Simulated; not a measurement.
# Calculated records

### How much does Ir in Ag(111), 2x2 scatter?

The cell holds 44 atoms: 43 Ag and 1 Ir. Cell: a = 5.779 Å, b = 5.779 Å, c = 26.004 Å, α = 86.8°, β = 93.2°, γ = 120.0°. It derives from Ag. Regions: lead, 24 atoms (24 Ag); scattering region, 20 atoms (19 Ag and 1 Ir). The structure is stacked along c, and the current runs across the ab planes.

* method: plane-wave DFT, PBE, PAW files; ballistic transport by layer matching (Landauer), zero bias; PAW set soft_1 (and 1 further level or step)
* program: unnamed code
* settings of one run: cutoff 420 eV, 4×4×1 k-mesh, Fermi-Dirac occupations, smearing width 0.1 eV, face Ag(111), defect Ir, site substitutional, lateral cell 2x2, PAW set soft 1
* cost: 1 run, 4 min in all on 4 threads of Intel Xeon Platinum 8488C (Sapphire Rapids), shared host (the runs of this entry)
* notes: Spin-orbit coupling is left out, which matters for Ir.
* share of channels that pass, rigid: 0.826
* area resistance, rigid: 0.245 fΩ m²
* resistivity per at.% from the area resistance, times 3/4, rigid: 3.11 µΩ cm

The plane of defects adds 0.24 fΩ m². Scaled to one atomic per cent that is 4.2 µΩ cm as it stands and 3.1 with the factor 3/4 for isotropic scattering on a spherical Fermi surface; with the reflection in place of the resistance taken as linear in the density it would be 2.6. These are rough estimates of the dilute value, not bounds. One Ir in each 2x2 cell reflects 17 % of the lead's channels.

[Hosts, paths, dates, database ids (printed as entryN), source tags and the programs' standing remarks are cut or masked in the printed files.]
